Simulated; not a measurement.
**Metal on semiconductor: SiC/AlN/TiB2**

Wanted: barrier heights, local density of states and T(E) for SiC/AlN/TiB2. The semiconductor is SiC zinc blende(111), undoped, with its far face capped by hydrogen, and the metal is TiB2 AlB2(0001), with AlN wurtzite(0001) between them (whole bilayers). After relaxation the nearest pair at the metal is Ti–Al at 2.93 Å, at a slant. The common net has a side of 3.097 Å, which strains the semiconductor by +0.0 %, the layer between by -1.1 % and the metal by +2.2 %, against typed lattice constants near PBE's. The first steps treat the bulk crystals alone.

Calculated with an electronic-structure code; PBE DFT, plane waves, PAW files, in the first sound run; inputs show where later runs differ.

## 1. The structure

Symmetry: F-43m, No. 216, cubic system. The conventional cell has a = 4.380 Å, b = 4.380 Å, c = 4.380 Å, α = 90.00°, β = 90.00°, γ = 90.00°. Nearest to Si lie 4 C at 1.90 Å. C has 4 Si at 1.90 Å nearest. Farther neighbours are not listed.

## 2. Layer spacing of the electrode, 6 atoms, electrode SiC zinc blende(111)

The electrode is held to the junction's net and relaxed along the normal; its spacing is used for the ideal lead layers.

The input, input.yaml:

```yaml
crystal:
  lattice:
    - [3.097, 0.0, 0.0]
    - [-1.5485, 2.6820806755, 0.0]
    - [0.0, 0.0, 7.5866014998]
  atoms:
    - { symbol: Si, position: [0.0, 0.0, 0.0] }
    - { symbol: C, position: [0.0, 0.0, 0.25] }
    - { symbol: Si, position: [0.3333333333, 0.6666666667, 0.3333333333] }
    - { symbol: C, position: [0.3333333333, 0.6666666667, 0.5833333333] }
    - { symbol: Si, position: [0.6666666667, 0.3333333333, 0.6666666667] }
    - { symbol: C, position: [0.6666666667, 0.3333333333, 0.9166666667] }
kpoints:
  mp_grid: { grid: [12, 12, 4] }
scf:
  occupations: { method: fermi_dirac, width: 0.1 }
  max_iter: 150
hamiltonian:
  xc: pbe
relax:
  f_tol: 0.01
  max_steps: 40
  cell: { fix: [a, b, angles] }
```

Command:

```sh
> dft run input.yaml --threads 4 --pin off --max-ram 16384MiB --backend cpu --events-out ev --progress --plain --runs-dir out
```

Numbers of over 12 decimals in the logs are rounded to 6 here.

The program printed:

```text
Engine: dft, x86_64-unknown-linux-gnu
Pseudopotentials: kind: paw
Pseudopotential: Si, paw, valence charge 4, recommended cutoff 420 eV (normal), Si.paw
Pseudopotential: C, paw, valence charge 4, recommended cutoff 420 eV (normal), C.paw
Functional definition: PBE
  parameter kappa = 0.804
  parameter beta = 0.066725
  exchange = pbe_x(kappa = kappa, mu = beta*pi^2/3)
  correlation = pbe_c(beta = beta)
Crystal: 6 atoms, lattice volume = 63.017 Å³
Basis set: ecut = 420 eV, 1225 PW (Γ), exchange–correlation on 48×48×108 points (8 copies of the dense FFT grid, shifted against one another)
Bands: 18, of which v1, the nominal top of the filled ones, is band 12 counted from 1 (11 counted from 0)
Symmetry: 18 space group operations
Space group: R3m (ITA 160), of the structure as read, at distance tolerance 4.0e-5 Å
k-points: 69 of 576 (time reversal used)
Non-local potential: Si, projectors of the file, l = 0: 2, l = 1: 2, l = 2: 2
Non-local potential: C, projectors of the file, l = 0: 2, l = 1: 2, l = 2: 1
PAW form: soft (Blöchl's): semilocal exchange-correlation on the pseudo side does not see the compensation charge
PAW one-centre angular grid: Si, 110 points (default); XC on 64 Gauss nodes
PAW one-centre angular grid: C, 110 points (default); XC on 64 Gauss nodes
Initial density: superposition of atomic densities (neutral atoms: chi_scale 0, normalization atom), corrected by the library's trained network
Initial wavefunctions: pseudopotential atomic-orbital guess
Functional: x = pbe(κ = 0.804, μ = 0.219515), c = pbe(β = 0.066725)
SCF iter   1: F=—  HF=-2661.480582 eV  |F-HF|=—  |Δ(HF+E_count)|=         —  Δρ=2.38e-3  dr2=3.80e-3  ethr=1.77e-3  ⟨swp⟩=5.7  Hψ=7146  notcnv=0
preconditioner: auto → none  [insulator: Δε(μ)=1.348 eV  Ē_g=11.854 eV  σ=0.100 eV  W_gap=1.00  n_scr=4 (ndim 8)  ℏωp=22.9 eV  f_vac=0.000  D(μ)=0.00/eV (n_scr^D=0)  ε∞_Penn≈4.7]
SCF iter   2: F=—  HF=-2661.480515 eV  |F-HF|=—  |Δ(HF+E_count)|=   6.75e-5  Δρ=5.54e-4  dr2=5.85e-5  ethr=1.58e-5  ⟨swp⟩=2.3  Hψ=2588  notcnv=0
SCF iter   3: F=—  HF=-2661.480679 eV  |F-HF|=—  |Δ(HF+E_count)|=   1.64e-4  Δρ=2.58e-4  dr2=1.20e-5  ethr=2.44e-7  ⟨swp⟩=2.8  Hψ=1980  notcnv=0
iter 4 did not close the SCF: its close was put off for the readings that it lacked (scf_convergence_deferred on its scf_iter line)
SCF iter   4: F=-2661.480725 eV  HF=-2661.480725 eV  |F-HF|=1.88e-7  |Δ(HF+E_count)|=   4.61e-5  Δρ=1.36e-5  dr2=5.17e-8  ethr=5.01e-8  ⟨swp⟩=2.0  Hψ=1946  notcnv=0
iter 5 did not close the SCF: its close was put off for the readings that it lacked (scf_convergence_deferred on its scf_iter line)
SCF iter   5: F=-2661.480725 eV  HF=-2661.480725 eV  |F-HF|=7.41e-10  |Δ(HF+E_count)|=   2.12e-7  Δρ=1.49e-6  dr2=9.24e-10  ethr=2.16e-10  ⟨swp⟩=2.0  Hψ=1968  notcnv=0
SCF iter   6: F=-2661.480725 eV  HF=-2661.480725 eV  |F-HF|=2.86e-11  |Δ(HF+E_count)|=  8.76e-10  Δρ=2.40e-7  dr2=2.15e-11  ethr=3.85e-12  ⟨swp⟩=1.4  Hψ=3466  notcnv=0
SCF 1 converged in 6 iterations: F = -2661.480725 eV  dr2 = 2.15e-11
  greatest PAW one-centre occupation: 0.643 electrons in one spin orbital (limit 2), on the C atom at site 5 (counted from 0), in its partial waves of l = 0
relax step   1: F+E_penalty+E_count = -2661.48072521 eV  Δ(F+E_penalty+E_count) = +0.000e0 eV  max|allowed force component| = 6.019e-4 eV/Å  Δτ_max = 0.0000 Å  P = -0.028 GPa  Ω = 63.017 Å³  fix = [a, b, alpha, beta, gamma]  reactions: a -0.015, b -0.015 GPa  (6 SCF iters, dr2 threshold 1.00e-7 eV, accepted)
Crystal: 6 atoms, lattice volume = 63.013 Å³
Initial density: handed on by an earlier stage of this run
Initial wavefunctions: those handed on with the density
iter 1 solved again at ethr=1.37e-9 eV; its pass at ethr=3.10e-3 eV (dr2=3.29e-7 eV) is discarded
SCF iter   1: F=—  HF=-2661.480711 eV  |F-HF|=—  |Δ(HF+E_count)|=         —  Δρ=2.20e-5  dr2=3.34e-7  ethr=1.37e-9  ⟨swp⟩=2.6  Hψ=6856  notcnv=0
preconditioner: auto → none  [insulator: Δε(μ)=1.373 eV  Ē_g=11.864 eV  σ=0.100 eV  W_gap=1.00  n_scr=4 (ndim 8)  ℏωp=22.9 eV  f_vac=0.000  D(μ)=0.00/eV (n_scr^D=0)  ε∞_Penn≈4.7]
SCF iter   2: F=—  HF=-2661.480735 eV  |F-HF|=—  |Δ(HF+E_count)|=   2.39e-5  Δρ=5.92e-6  dr2=1.73e-8  ethr=1.37e-9  ⟨swp⟩=2.0  Hψ=2070  notcnv=0
iter 3 did not close the SCF: its close was put off for the readings that it lacked (scf_convergence_deferred on its scf_iter line)
SCF iter   3: F=-2661.480735 eV  HF=-2661.480735 eV  |F-HF|=8.55e-11  |Δ(HF+E_count)|=   4.46e-9  Δρ=1.91e-6  dr2=1.29e-9  ethr=7.19e-11  ⟨swp⟩=2.1  Hψ=2056  notcnv=0
iter 4 did not close the SCF: its close was put off for the readings that it lacked (scf_convergence_deferred on its scf_iter line)
SCF iter   4: F=-2661.480735 eV  HF=-2661.480735 eV  |F-HF|=1.64e-11  |Δ(HF+E_count)|=  4.00e-11  Δρ=3.09e-7  dr2=2.37e-11  ethr=5.39e-12  ⟨swp⟩=2.0  Hψ=2072  notcnv=0
iter 5 did not close the SCF: its close was put off for the readings that it lacked (scf_convergence_deferred on its scf_iter line)
SCF iter   5: F=-2661.480735 eV  HF=-2661.480735 eV  |F-HF|=9.09e-13  |Δ(HF+E_count)|=  1.96e-11  Δρ=2.92e-8  dr2=3.28e-13  ethr=1.00e-12  ⟨swp⟩=1.0  Hψ=1242  notcnv=0
iter 6 did not close the SCF: its close was put off for the readings that it lacked (scf_convergence_deferred on its scf_iter line)
SCF iter   6: F=-2661.480735 eV  HF=-2661.480735 eV  |F-HF|=1.36e-12  |Δ(HF+E_count)|=  1.36e-12  Δρ=5.76e-9  dr2=1.10e-14  ethr=1.00e-12  ⟨swp⟩=1.0  Hψ=1242  notcnv=0
SCF iter   7: F=-2661.480735 eV  HF=-2661.480735 eV  |F-HF|=9.09e-13  |Δ(HF+E_count)|=  4.55e-13  Δρ=1.24e-9  dr2=7.61e-16  ethr=1.00e-12  ⟨swp⟩=1.0  Hψ=2760  notcnv=0
SCF 2 converged in 7 iterations: F = -2661.480735 eV  dr2 = 7.61e-16
relax step   2: F+E_penalty+E_count = -2661.48073472 eV  Δ(F+E_penalty+E_count) = -9.504e-6 eV  max|allowed force component| = 1.022e-3 eV/Å  Δτ_max = 0.0000 Å  P = -0.011 GPa  Ω = 63.013 Å³  energy of the carried Pulay correction = +8.637e-6 eV  fix = [a, b, alpha, beta, gamma]  reactions: a -0.010, b -0.010 GPa  (7 SCF iters, dr2 threshold 7.10e-9 eV, accepted)
Initial wavefunctions: pseudopotential atomic-orbital guess (no wavefunctions were taken with the density)
iter 1 solved again at ethr=7.88e-8 eV; its pass at ethr=3.10e-3 eV (dr2=1.89e-5 eV) is discarded
SCF iter   1: F=—  HF=-2661.480711 eV  |F-HF|=—  |Δ(HF+E_count)|=         —  Δρ=4.10e-6  dr2=4.73e-9  ethr=7.88e-8  ⟨swp⟩=3.0  Hψ=10492  notcnv=0
eigensolver tolerance schedule: the retry pair's looser diagonalisation over-reported the residual by 3999.72 of it (diagonalisation noise at 0.11 of the residual, at the tolerance the schedule requests for it); recorded, not acted on — ethr = c·dr2/N_el stays at c = 1.0e-1
SCF iter   2: F=—  HF=-2661.480735 eV  |F-HF|=—  |Δ(HF+E_count)|=   2.39e-5  Δρ=2.24e-6  dr2=1.79e-9  ethr=1.97e-11  ⟨swp⟩=3.0  Hψ=2814  notcnv=0
SCF iter   3: F=—  HF=-2661.480735 eV  |F-HF|=—  |Δ(HF+E_count)|=  2.12e-10  Δρ=1.44e-6  dr2=6.54e-10  ethr=7.44e-12  ⟨swp⟩=1.0  Hψ=1242  notcnv=0
SCF iter   4: F=—  HF=-2661.480735 eV  |F-HF|=—  |Δ(HF+E_count)|=  4.32e-11  Δρ=9.20e-7  dr2=2.44e-10  ethr=2.72e-12  ⟨swp⟩=1.0  Hψ=1242  notcnv=0
SCF iter   5: F=—  HF=-2661.480735 eV  |F-HF|=—  |Δ(HF+E_count)|=  3.18e-12  Δρ=7.00e-7  dr2=1.37e-10  ethr=1.02e-12  ⟨swp⟩=1.0  Hψ=1242  notcnv=0
SCF iter   6: F=—  HF=-2661.480735 eV  |F-HF|=—  |Δ(HF+E_count)|=  1.36e-12  Δρ=5.38e-7  dr2=8.15e-11  ethr=1.00e-12  ⟨swp⟩=1.0  Hψ=1242  notcnv=0
iter 7 did not close the SCF: its close was put off for the readings that it lacked (scf_convergence_deferred on its scf_iter line)
SCF iter   7: F=-2661.480735 eV  HF=-2661.480735 eV  |F-HF|=3.18e-12  |Δ(HF+E_count)|=  1.82e-12  Δρ=2.87e-7  dr2=2.32e-11  ethr=1.00e-12  ⟨swp⟩=1.0  Hψ=1242  notcnv=0
iter 8 did not close the SCF: its close was put off for the readings that it lacked (scf_convergence_deferred on its scf_iter line)
SCF iter   8: F=-2661.480735 eV  HF=-2661.480735 eV  |F-HF|=1.36e-12  |Δ(HF+E_count)|=  9.09e-13  Δρ=1.05e-7  dr2=3.07e-12  ethr=1.00e-12  ⟨swp⟩=1.0  Hψ=1242  notcnv=0
iter 9 did not close the SCF: its close was put off for the readings that it lacked (scf_convergence_deferred on its scf_iter line)
SCF iter   9: F=-2661.480735 eV  HF=-2661.480735 eV  |F-HF|=9.09e-13  |Δ(HF+E_count)|=  9.09e-13  Δρ=3.65e-8  dr2=3.66e-13  ethr=1.00e-12  ⟨swp⟩=1.0  Hψ=1242  notcnv=0
iter 10 did not close the SCF: its close was put off for the readings that it lacked (scf_convergence_deferred on its scf_iter line)
SCF iter  10: F=-2661.480735 eV  HF=-2661.480735 eV  |F-HF|=1.82e-12  |Δ(HF+E_count)|=  1.82e-12  Δρ=3.81e-10  dr2=8.70e-17  ethr=1.00e-12  ⟨swp⟩=1.0  Hψ=1242  notcnv=0
SCF iter  11: F=-2661.480735 eV  HF=-2661.480735 eV  |F-HF|=2.27e-12  |Δ(HF+E_count)|=  2.73e-12  Δρ=4.02e-10  dr2=8.27e-17  ethr=1.00e-12  ⟨swp⟩=1.0  Hψ=2766  notcnv=0
SCF 3 converged in 11 iterations: F = -2661.480735 eV  dr2 = 8.27e-17
relax step   3: F+E_penalty+E_count = -2661.48073472 eV  Δ(F+E_penalty+E_count) = -4.547e-13 eV  max|allowed force component| = 1.022e-3 eV/Å  Δτ_max = 0.0000 Å  P = -0.012 GPa  Ω = 63.013 Å³  fix = [a, b, alpha, beta, gamma]  reactions: a -0.011, b -0.011 GPa  stress off target by 1.37e-2 GPa on what of the cell is left free  SCF on the basis re-selected at this cell (its energy is not comparable with the rows above)  (11 SCF iters)
basis re-selected at this cell: Δ(F+E_penalty+E_count) = -4.547e-13 eV, ΔP = -0.000 GPa vs the last step (what re-selecting the basis moved, of the pressure what is left beyond the Pulay correction that the steps carried, after the strain that the cell walked since its last selection, with what the two solves' SCF thresholds leave and, on support functions, any second-order correction that the steps lacked; it is no  [...]
SCF converged after 11 iterations
Free energy (F): -2661.480735 eV
Harris-Foulkes:  -2661.480735 eV  (|F-HF|=2.27e-12)
Internal energy: -2661.480680 eV  (E = F + TS)
E sigma→0 (E₀):  -2661.480708 eV
Entropy (-TS):   -0.000054 eV (-0.009 meV/atom)
Fermi energy:    10.071551 eV
--- Per-component energies (eV) ---
  E_band       = 82.509951
  E_kinetic    = 404.742827
  E_local      = -315.956988  (includes V_loc(G=0)·N_el)
  E_nonlocal   = 154.990211
  E_hartree    = 96.611039
  E_xc         = -315.708293
  E_vxc        = -327.066085  (∫ρ·V_xc dr)
  E_paw        = -1836.062422  (= ΣΔE_a)
  E_vpaw       = -27.422126  (= ΣTr[D̂ρ^β])
  E_aug_tail   = 0.000034  (compensation charges beyond the density's cutoff)
  E_ewald      = -850.097088
  E_smearing   = -0.000054  (= −TS)
  E_closure    = -0.000000  (closes the sum)
  Σ components = -2661.480735   (vs F -2661.480735, Δ=0.00e0)
--- Forces (eV/Å), atoms counted from 1 ---
  atom   1  Si    -0.00000000    -0.00000000     0.00102225
  atom   2  C      0.00000000     0.00000000    -0.00102213
  atom   3  Si     0.00000000    -0.00000000     0.00102225
  atom   4  C      0.00000000     0.00000000    -0.00102213
  atom   5  Si    -0.00000000    -0.00000000     0.00102225
  atom   6  C      0.00000000     0.00000000    -0.00102213
  max |Σ_I F_I| component: 3.53e-7 eV/Å
--- Stress (GPa, compression-positive) ---
       -0.010601      -0.000000       0.000000
       -0.000000      -0.010601       0.000000
        0.000000       0.000000      -0.013740
  P = ⅓ Tr σ = -0.0116 GPa (-0.116 kbar)
--- Relaxed structure (2 steps of the walk, 2 accepted, 1 SCFs on fresh bases) ---
  F+E_penalty+E_count = -2661.48073472 eV   max|allowed force component| = 1.022e-3 eV/Å   (the final SCF, on the basis selected at the relaxed cell)
  cell:  # Å, volume = 63.0125 Å³
    - [3.097000, 0, 0]
    - [-1.548500, 2.682081, 0]
    - [0, 0, 7.586017]
  atoms:
    - { symbol: Si, position: [0, 0, -3.8737420140314935e-6] }
    - { symbol: C, position: [0, 0, 0.250004] }
    - { symbol: Si, position: [0.333333, 0.666667, 0.333329] }
    - { symbol: C, position: [0.333333, 0.666667, 0.583337] }
    - { symbol: Si, position: [0.666667, 0.333333, 0.666663] }
    - { symbol: C, position: [0.666667, 0.333333, 0.916671] }
```

Wall time 4.6 s (4 threads of Intel Xeon Platinum 8375C at 2.90GHz (Ice Lake), shared host); peak memory 0.49 GiB.

Little changed from the start: no atom moved by 0.005 Å and no cell edge by 0.1 %.

Numbers from this step:

| Quantity | Value |
| --- | --- |
| free energy | -2661.4807 eV |
| Fermi energy | 10.07 eV |
| pressure | -0.01165 GPa |

## 3. Layer spacing of the electrode, 3 atoms, electrode TiB2 AlB2(0001)

System of this step: TiB2. Symmetry: P6/mmm, No. 191, hexagonal system. Conventional cell: a = 3.097 Å, b = 3.097 Å, c = 3.180 Å, α = 90.00°, β = 90.00°, γ = 120.00°. Nearest to Ti lie 12 B at 2.39 Å. B has 3 B at 1.79 Å and 6 Ti at 2.39 Å nearest. Farther neighbours are not listed.

The electrode is held to the junction's net and relaxed along the normal; its spacing is used for the ideal lead layers.

input.yaml, the sections that differ from step 2:

```yaml
crystal:
  lattice:
    - [3.097, 0.0, 0.0]
    - [-1.5485, 2.6820806755, 0.0]
    - [0.0, 0.0, 3.1800042904]
  atoms:
    - { symbol: Ti, position: [0.0, 0.0, 0.0] }
    - { symbol: B, position: [0.3333333333, 0.6666666667, 0.5] }
    - { symbol: B, position: [0.6666666667, 0.3333333333, 0.5] }
kpoints:
  mp_grid: { grid: [12, 12, 10] }
# scf, hamiltonian, relax: as in step 2
```

The program printed:

```text
[...]
Crystal: 3 atoms, lattice volume = 26.414 Å³
Basis set: ecut = 420 eV, 527 PW (Γ), exchange–correlation on 48×48×48 points (8 copies of the dense FFT grid, shifted against one another)
Bands: 13, of which v1, the nominal top of the filled ones, is band 9 counted from 1 (8 counted from 0)
Symmetry: 24 space group operations
[...]
k-points: 114 of 1440
[...]
SCF iter   1: F=—  HF=-2814.653807 eV  |F-HF|=—  |Δ(HF+E_count)|=         —  Δρ=3.23e-3  dr2=2.31e-3  ethr=1.77e-3  ⟨swp⟩=4.4  Hψ=7238  notcnv=0
[...]
SCF iter   6: F=-2814.653053 eV  HF=-2814.653053 eV  |F-HF|=1.36e-11  |Δ(HF+E_count)|=  4.27e-11  Δρ=4.37e-7  dr2=4.34e-11  ethr=5.86e-12  ⟨swp⟩=1.1  Hψ=4369  notcnv=0
SCF 1 converged in 6 iterations: F = -2814.653053 eV  dr2 = 4.34e-11
[...]
relax step   1: F+E_penalty+E_count = -2814.65305295 eV  Δ(F+E_penalty+E_count) = +0.000e0 eV  max|allowed force component| = 1.727e-16 eV/Å  Δτ_max = 0.0000 Å  P = -7.940 GPa  Ω = 26.414 Å³  fix = [a, b, alpha, beta, gamma]  reactions: a -12.831, b -12.831 GPa  (6 SCF iters, dr2 threshold 1.00e-7 eV, accepted)
Crystal: 3 atoms, lattice volume = 26.536 Å³
[...]
SCF iter   6: F=-2814.653548 eV  HF=-2814.653548 eV  |F-HF|=1.82e-12  |Δ(HF+E_count)|=  2.27e-12  Δρ=8.45e-8  dr2=1.42e-12  ethr=1.00e-12  ⟨swp⟩=1.0  Hψ=3623  notcnv=0
SCF 2 converged in 6 iterations: F = -2814.653548 eV  dr2 = 1.42e-12
relax step   2: F+E_penalty+E_count = -2814.65354829 eV  Δ(F+E_penalty+E_count) = -4.953e-4 eV  max|allowed force component| = 2.467e-16 eV/Å  Δτ_max = 0.0000 Å  P = -8.854 GPa  Ω = 26.536 Å³  energy of the carried Pulay correction = -1.520e-4 eV  fix = [a, b, alpha, beta, gamma]  reactions: a -13.217, b -13.217 GPa  (6 SCF iters, dr2 threshold 3.00e-7 eV, accepted)
Crystal: 3 atoms, lattice volume = 26.528 Å³
[...]
SCF iter   7: F=-2814.653562 eV  HF=-2814.653562 eV  |F-HF|=4.55e-13  |Δ(HF+E_count)|=  4.55e-13  Δρ=6.69e-10  dr2=1.02e-16  ethr=1.00e-12  ⟨swp⟩=1.0  Hψ=3420  notcnv=0
SCF 3 converged in 7 iterations: F = -2814.653562 eV  dr2 = 1.02e-16
relax step   3: F+E_penalty+E_count = -2814.65356154 eV  Δ(F+E_penalty+E_count) = -1.325e-5 eV  max|allowed force component| = 3.701e-16 eV/Å  Δτ_max = 0.0000 Å  P = -8.795 GPa  Ω = 26.528 Å³  energy of the carried Pulay correction = -1.420e-4 eV  fix = [a, b, alpha, beta, gamma]  reactions: a -13.192, b -13.192 GPa  (7 SCF iters, dr2 threshold 4.21e-8 eV, accepted)
[...]
SCF iter   7: F=-2814.653713 eV  HF=-2814.653713 eV  |F-HF|=4.55e-13  |Δ(HF+E_count)|=    0.00e0  Δρ=7.60e-10  dr2=8.23e-17  ethr=1.00e-12  ⟨swp⟩=1.4  Hψ=3498  notcnv=0
SCF 4 converged in 7 iterations: F = -2814.653713 eV  dr2 = 8.23e-17
relax step   4: F+E_penalty+E_count = -2814.65371326 eV  Δ(F+E_penalty+E_count) = -1.517e-4 eV  max|allowed force component| = 3.701e-16 eV/Å  Δτ_max = 0.0000 Å  P = -8.788 GPa  Ω = 26.528 Å³  fix = [a, b, alpha, beta, gamma]  reactions: a -13.188, b -13.188 GPa  stress off target by 1.10e-2 GPa on what of the cell is left free  SCF on the basis re-selected at this cell (its energy is not comparable with the rows above)  (7 SCF iters)
[...]
SCF converged after 7 iterations
Free energy (F): -2814.653713 eV
[...]
Internal energy: -2814.640394 eV  (E = F + TS)
E sigma→0 (E₀):  -2814.647053 eV
Entropy (-TS):   -0.013320 eV (-4.440 meV/atom)
Fermi energy:    14.639261 eV
[...]
--- Stress (GPa, compression-positive) ---
      -13.187956       0.000000      -0.000000
        0.000000     -13.187956      -0.000000
       -0.000000      -0.000000       0.010956
  P = ⅓ Tr σ = -8.7883 GPa (-87.883 kbar)
--- Relaxed structure (3 steps of the walk, 3 accepted, 1 SCFs on fresh bases) ---
[...]
cell:  # Å, volume = 26.5280 Å³
    - [3.097000, 0, 0]
    - [-1.548500, 2.682081, 0]
    - [0, 0, 3.193683]
  atoms:
    - { symbol: Ti, position: [0, 0, 0.0] }
    - { symbol: B, position: [0.333333, 0.666667, 0.5] }
    - { symbol: B, position: [0.666667, 0.333333, 0.5] }
```

Run time: 2.4 s. Hardware: 4 threads; peak memory 0.42 GiB.

Step by step:

```
step  energy less that of the first step (eV)  largest force component (eV/Å)  pressure (GPa)  volume (Å³)
   1                                   0.0000                          0.0000           -7.94        26.41
   2                                  -0.0005                          0.0000           -8.85        26.54
   3                                  -0.0005                          0.0000           -8.80        26.53
  4*                                  -0.0007                          0.0000           -8.79        26.53
```

Relaxation steps marked * repeat the geometry before them on a plane-wave basis chosen anew for their cell, so energy and pressure can jump there.

Forces are held to the 24 operations that the run works with; a distortion that breaks them can't arise in this run.

```
conventional cell, symmetrised  before  after  change
                         a (Å)   3.097  3.097  -0.0 %
                         b (Å)   3.097  3.097  -0.0 %
                         c (Å)   3.180  3.194  +0.4 %
              volume (Å³/atom)    8.80   8.84  +0.4 %
```

The relaxed structure:

```xyz
3
Lattice="3.0970 0.0000 0.0000 -1.5485 2.6821 0.0000 0.0000 0.0000 3.1937" Properties=species:S:1:pos:R:3 pbc="T T T"
Ti    0.0000    0.0000    0.0000
B     0.0000    1.7881    1.5968
B     1.5485    0.8940    1.5968
```

This step gave:

```yaml
free_energy: -2814.6537 eV
fermi_energy: 14.64 eV
pressure: -8.788 GPa
```

(Continued in part 2 of 5.)

[Logs are printed without paths, hosts, clocks, repeated set-up lines and the standing remarks that a program may print on its own settings, such as how far it seeks lower states.]

[Hosts, paths, dates, database ids (printed as entryN), source tags and the programs' standing remarks are cut or masked in the printed files.]
